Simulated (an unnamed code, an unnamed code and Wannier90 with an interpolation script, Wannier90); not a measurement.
## From a coarse GW mesh to bands everywhere: BaHCl (P4/nmm)

Aim: the G0W0 bands of BaHCl (P4/nmm) along the symmetry lines, with the gap off the mesh.

Main program and level: unnamed code; LDA, Wannier functions and G0W0, plane waves, PAW.

**1. Starting point**

Symmetry: P4/nmm, No. 129, tetragonal system. The conventional cell has a = 4.408 Å, b = 4.408 Å, c = 7.202 Å, α = 90.00°, β = 90.00°, γ = 90.00°. Nearest to Ba lie 4 H at 2.69 Å and 6 Cl at 3.13 to 4.07 Å. H has 4 Ba at 2.69 Å nearest. Nearest to Cl lie 6 Ba at 3.13 to 4.07 Å and 4 H at 3.35 Å. Farther neighbours and most contacts between anions are not listed.

The cell and positions come from the Crystallography Open Database and are kept as given unless a step says otherwise. Spin-orbit coupling is left out unless a step names it. The default PAW set here is soft_2. Its files were made with PBE.

**2. LDA bands**

The cheap functional maps the bands first; the places of the edges decide which points the dearer methods must see.

This step: DFT, LDA, plane waves, PAW.

File input.yaml:

```yaml
crystal:
  lattice:
    - [4.408, 0.0, 0.0]
    - [0.0, 4.408, 0.0]
    - [0.0, 0.0, 7.202]
  atoms:
    - { symbol: Ba, position: [0.0, 0.5, 0.215] }
    - { symbol: Ba, position: [0.5, 0.0, 0.785] }
    - { symbol: H, position: [0.0, 0.0, 0.0] }
    - { symbol: H, position: [0.5, 0.5, 0.0] }
    - { symbol: Cl, position: [0.0, 0.5, 0.65] }
    - { symbol: Cl, position: [0.5, 0.0, 0.35] }
kpoints:
  mp_grid: { grid: [4, 4, 2] }
  band_path:
    path:
      - [[0.0, 0.0, 0.0], [0.0, 0.5, 0.0], [0.5, 0.5, 0.0], [0.0, 0.0, 0.0], [0.0, 0.0, 0.5], [0.0, 0.5, 0.5], [0.5, 0.5, 0.5], [0.0, 0.0, 0.5]]
      - [[0.0, 0.5, 0.0], [0.0, 0.5, 0.5]]
      - [[0.5, 0.5, 0.0], [0.5, 0.5, 0.5]]
    npoints: 10
hamiltonian:
  xc: lda
scf:
  occupations: { method: fermi_dirac, width: 0.02 }
  n_extra_bands: 74
output:
  eigenvalues: true
  forces: true
  stress: true
  fatbands: true
  write_density: true
  write_potential: true
  elf: true
  volumetric_format: npy
```

Run with:

```console
$ dft run input.yaml --threads 4 --pin off --max-ram 18432MiB --backend cpu --events-out ev --progress --plain --runs-dir out
```

Numbers of over 12 decimals in the logs are rounded to 6 here.

Output:

```text
scf.n_extra_bands = 74 over 18 filled bands (N_el = 36.0): the run solves 92 bands
Engine: dft, aarch64-unknown-linux-gnu
Pseudopotentials: kind: paw
Pseudopotential: Ba, paw, valence charge 10, recommended cutoff 420 eV (normal), Ba.paw
Pseudopotential: H, paw, valence charge 1, recommended cutoff 420 eV (normal), H.paw
Pseudopotential: Cl, paw, valence charge 7, recommended cutoff 420 eV (normal), Cl.paw
Functional definition: SPW92
  exchange = slater_x
  correlation = pw_c
Crystal: 6 atoms, lattice volume = 139.938 Å³
Basis set: ecut = 420 eV, 2713 PW (Γ)
Bands: 92, of which v1, the nominal top of the filled ones, is band 18 counted from 1 (17 counted from 0)
Symmetry: 16 space group operations
Space group: P4/nmm (ITA 129), of the structure as read, at distance tolerance 5.2e-5 Å
k-points: 12 of 32
Non-local potential: Ba, projectors of the file, l = 0: 3, l = 1: 2, l = 2: 2, l = 3: 2
Non-local potential: H, projectors of the file, l = 0: 2, l = 1: 1
Non-local potential: Cl, projectors of the file, l = 0: 2, l = 1: 2, l = 2: 2
PAW form: soft (Blöchl's): semilocal exchange-correlation on the pseudo side does not see the compensation charge
PAW frozen core: Ba, regenerated for the run's functional, and the local potential with it (the file was generated under x = pbe(κ = 0.804, μ = 0.219515), c = pbe(β = 0.066725))
PAW frozen core: Cl, regenerated for the run's functional, and the local potential with it (the file was generated under x = pbe(κ = 0.804, μ = 0.219515), c = pbe(β = 0.066725))
PAW one-centre angular grid: Ba, 194 points (default); XC on 64 Gauss nodes
PAW one-centre angular grid: H, 110 points (default); XC on 64 Gauss nodes
PAW one-centre angular grid: Cl, 110 points (default); XC on 64 Gauss nodes
Initial density: superposition of atomic densities (neutral atoms: chi_scale 0, normalization atom), corrected by the library's trained network
Initial wavefunctions: pseudopotential atomic-orbital guess
Functional: x = slater, c = lda
SCF iter   1: F=—  HF=-13688.364644 eV  |F-HF|=—  |Δ(HF+E_count)|=         —  Δρ=7.92e-3  dr2=8.57e-2  ethr=1.77e-3  ⟨swp⟩=6.9  Hψ=6060  notcnv=0  defer=659
preconditioner: auto → Resta (q_TF=auto, 2.176 Å⁻¹)  ε∞=1.6  [insulator: Δε(μ)=2.826 eV  Ē_g=22.697 eV  σ=0.020 eV  W_gap=1.00  n_scr=20 (ndim 8)  ℏωp=17.8 eV  f_vac=0.001  D(μ)=0.00/eV (n_scr^D=0)  ε∞_Penn≈1.6]
SCF iter   2: F=—  HF=-13688.342609 eV  |F-HF|=—  |Δ(HF+E_count)|=   2.20e-2  Δρ=4.21e-3  dr2=2.39e-2  ethr=2.38e-4  ⟨swp⟩=1.2  Hψ=1274  notcnv=0  defer=769
SCF iter   3: F=—  HF=-13688.334858 eV  |F-HF|=—  |Δ(HF+E_count)|=   7.75e-3  Δρ=2.79e-4  dr2=1.30e-4  ethr=6.63e-5  ⟨swp⟩=2.2  Hψ=465  notcnv=0  defer=805
SCF iter   4: F=—  HF=-13688.334849 eV  |F-HF|=—  |Δ(HF+E_count)|=   8.27e-6  Δρ=8.31e-5  dr2=2.02e-5  ethr=3.61e-7  ⟨swp⟩=2.0  Hψ=456  notcnv=0  defer=814
SCF iter   5: F=—  HF=-13688.334846 eV  |F-HF|=—  |Δ(HF+E_count)|=   3.64e-6  Δρ=2.53e-5  dr2=7.84e-7  ethr=5.60e-8  ⟨swp⟩=2.2  Hψ=467  notcnv=0  defer=814
SCF iter   6: F=-13688.334846 eV  HF=-13688.334846 eV  |F-HF|=7.10e-9  |Δ(HF+E_count)|=   1.28e-7  Δρ=5.81e-6  dr2=6.82e-8  ethr=2.78e-10  ⟨swp⟩=19.4  Hψ=10148  notcnv=0
SCF 1 converged in 6 iterations: F = -13688.334846 eV  dr2 = 6.82e-8
[...]
NSCF: frozen V_eff on 93 k-points
SCF converged after 6 iterations
Free energy (F): -13688.334846 eV
Harris-Foulkes:  -13688.334846 eV  (|F-HF|=7.10e-9)
Internal energy: -13688.334846 eV  (E = F + TS)
E sigma→0 (E₀):  -13688.334846 eV
Fermi energy:    6.354546 eV
--- Per-component energies (eV) ---
  E_band       = -148.214908
  E_kinetic    = 684.379497
  E_local      = -1028.922839  (includes V_loc(G=0)·N_el)
  E_nonlocal   = 182.534659
  E_hartree    = 313.341068
  E_xc         = -563.797872
  E_vxc        = -538.332468  (∫ρ·V_xc dr)
  E_paw        = -11366.467725  (= ΣΔE_a)
  E_vpaw       = -74.556461  (= ΣTr[D̂ρ^β])
  E_aug_tail   = -0.001976  (compensation charges beyond the density's cutoff)
  E_ewald      = -1910.345673
  E_core_change = 0.946015  (= ΣΔE_core)
  E_smearing   = -0.000000  (= −TS)
  E_closure    = 0.000000  (closes the sum)
  Σ components = -13688.334846   (vs F -13688.334846, Δ=0.00e0)
--- Forces (eV/Å), atoms counted from 1 ---
  atom   1  Ba     0.00000000     0.00000000    -0.21448703
  atom   2  Ba     0.00000000     0.00000000     0.21448703
  atom   3  H      0.00000000     0.00000000     0.00000000
  atom   4  H      0.00000000     0.00000000     0.00000000
  atom   5  Cl     0.00000000     0.00000000     0.09409298
  atom   6  Cl     0.00000000     0.00000000    -0.09409298
  max |Σ_I F_I| component: 0.00e0 eV/Å
--- Stress (GPa, compression-positive) ---
       -3.374905       0.000000       0.000000
        0.000000      -3.374905       0.000000
        0.000000       0.000000      -2.586590
  P = ⅓ Tr σ = -3.1121 GPa (-31.121 kbar)
--- Band table (eV; the first three rows and the last of 12) ---
  k-point 0: bands = [... 14 lower, 2.9559, 2.9559, 3.9269, 4.5441, 8.4635, 9.0429, 9.4828, 9.6358, ... 70 higher]
  k-point 1: bands = [... 14 lower, 2.9756, 2.9756, 4.5839, 4.8529, 7.8423, 8.7668, 9.9290, 9.9290, ... 70 higher]
  k-point 2: bands = [... 14 lower, 2.6788, 2.8953, 4.3852, 4.6128, 8.8965, 9.1949, 9.2879, 9.3614, ... 70 higher]
  k-point 11: bands = [... 14 lower, 2.8893, 2.8893, 4.5752, 4.5752, 9.8893, 9.8893, 10.5933, 10.5933, ... 70 higher]
```

It took 18 s on 4 threads of Arm Neoverse V1, shared host; peak memory 0.88 GiB; 69 s of CPU time.

Reading the cycles: dr2 is the Hartree energy of the density residual (eV), the measure of convergence; HF is the Harris–Foulkes estimate of the energy, which meets the free energy F at convergence.

Numbers from this step:

| Property | Result |
| --- | --- |
| pressure | -3.112 GPa |
| filled bands | 18 |
| gap | 2.989 eV |
| valence top at | Z |
| conduction bottom at | Z |
| least direct gap | 2.989 eV |

The gap is direct, at (0.000, 0.000, 0.500).

Electrostatic potential energy in the ac plane at fractional y = 0.000, with atoms of Ba and H and Cl within 0.2 Å of it. With pseudopotentials it is smooth inside the atoms' cores, unlike the true potential.

Values in eV, 22 rows by 14 columns, each cell a mean:
```
-20  -1   8   8   6   3   0   0   1   4   7   9   7  -8
  6   8   8   6   1  -7 -15 -16 -12  -4   3   7   8   7
 10   9   7   2  -8 -22 -30 -31 -27 -17  -4   5   8   9
  9   8   6  -2 -18 -32 -37 -38 -36 -27 -12   2   7   9
  9   8   5  -4 -20 -34 -38 -39 -37 -29 -14   1   6   8
  9   8   5  -2 -17 -31 -37 -38 -35 -26 -11   2   6   8
  9   8   6   2  -8 -21 -29 -30 -26 -16  -3   4   7   8
  9   9   8   5   1  -6 -12 -14 -10  -3   3   6   8   9
 10   9   9   7   6   4   2   1   2   4   6   8   9   9
 10  10  10   9   8   7   7   6   7   8   8   9  10  10
 10  10  10  10   9   8   6   5   6   8   9  10  10  10
 10  10  10   9   7   2  -6  -9  -3   5   8  10  10  10
 10  10  10   9   3 -15 -33 -36 -28  -7   6   9  10  10
  9  10   9   7  -3 -31 -39 -39 -39 -19   3   9  10   9
  9   9   9   7  -3 -30 -39 -39 -39 -19   3   9   9   9
  9   9   9   8   3 -16 -33 -36 -28  -7   6   9   9   9
  9   9   9   9   8   3  -6  -8  -2   5   8   9   9   9
  9   9  10  10  10   9   7   7   8   9  10  10  10   9
 10  10  10  10  10  10  10  10  10  10  10  10  10  10
  9   9  10  10  10  10  10  10  10  10  10  10  10   9
 -7   4  10  10  10   9   9   9   9   9  10  10   8   0
-35  -8   9  10   9   8   7   6   7   8   9  10   5 -21
```
Columns run along a (4.4 Å; values clipped at the 3rd and 97th percentile), rows up along c (7.2 Å). Atoms in or near the plane, at fractional coordinates: Ba at (0.50, 0.78), H at (0.00, 0.00), Cl at (0.50, 0.35).

ELF in the ac plane at fractional y = 0.000, with atoms of Ba and H and Cl within 0.2 Å of it. It is the smooth field of the valence electrons, not physical close to the nuclei.

Ten even steps from '0' (0.0) to '9' (1.0), each cell a mean:
```
99831355421599
99514788862279
85137887885137
21158721487311
00168600278400
00168731588400
00047887887200
00014677763000
00001233210000
00000111110000
00024566653100
00147888876300
00368887887520
00478853688620
00378853688620
00268887887410
00036888876200
10013677652001
64200234310035
99720000001489
99951000002899
99951000002899
```
Columns run along a (4.4 Å), rows up along c (7.2 Å). Atoms in or near the plane, at fractional coordinates: Ba at (0.50, 0.78), H at (0.00, 0.00), Cl at (0.50, 0.35).

**3. Overlaps and projections on 8×8×4**

This step: overlaps and projections of LDA states for Wannier90, plane waves, PAW.

input.yaml, the sections that differ from step 2:

```yaml
kpoints:
  mp_grid: { grid: [4, 4, 2] }
scf:
  occupations: { method: fixed }
  n_extra_bands: 74
output:
  wannier:
    kmesh: [8, 8, 4]
    projections:
      - { species: Ba, l: s, shell: 6 }
      - { species: Cl, l: p, shell: 3 }
      - { species: H, l: s, shell: 1 }
    minimise: false
    seedname: w
    disentanglement: { window: [1.33, 15.61], frozen_window: [1.33, 8.34] }
# crystal, hamiltonian: as in step 2
```

Output:

```text
[...]
Crystal: 6 atoms, lattice volume = 139.938 Å³
Basis set: ecut = 420 eV, 2713 PW (Γ)
Bands: 92, of which v1, the nominal top of the filled ones, is band 18 counted from 1 (17 counted from 0)
Symmetry: 16 space group operations
[...]
k-points: 12 of 32
[...]
--- Band table (eV; the first three rows and the last of 12) ---
  k-point 0: bands = [... 14 lower, 2.9559, 2.9559, 3.9269, 4.5442, 8.4635, 9.0429, 9.4828, 9.6358, ... 70 higher]
  k-point 1: bands = [... 14 lower, 2.9756, 2.9756, 4.5840, 4.8530, 7.8423, 8.7669, 9.9291, 9.9291, ... 70 higher]
  k-point 2: bands = [... 14 lower, 2.6788, 2.8953, 4.3852, 4.6129, 8.8965, 9.1950, 9.2879, 9.3614, ... 70 higher]
  k-point 11: bands = [... 14 lower, 2.8894, 2.8894, 4.5752, 4.5752, 9.8894, 9.8894, 10.5933, 10.5933, ... 70 higher]
[key lines of the parts left out:]
SCF converged after 6 iterations
Free energy (F): -13688.334846 eV
Fermi energy:    4.852962 eV
```

It took 24 s on 4 threads; peak memory 1.4 GiB; 91 s of CPU time.

[end of part 1 of 3]

[Paths, hosts, dates, memory and timing lines, banners, echoed tables and standing remarks are left out of the program output.]

[Logs are printed without paths, hosts, clocks, repeated set-up lines and the standing remarks that a program may print on its own settings, such as how far it seeks lower states.]

[Runs of the session that timed out or met a known fault of the program may be left out.]

[Hosts, paths, dates, database ids (printed as entryN), source tags and the programs' standing remarks are cut or masked in the printed files.]
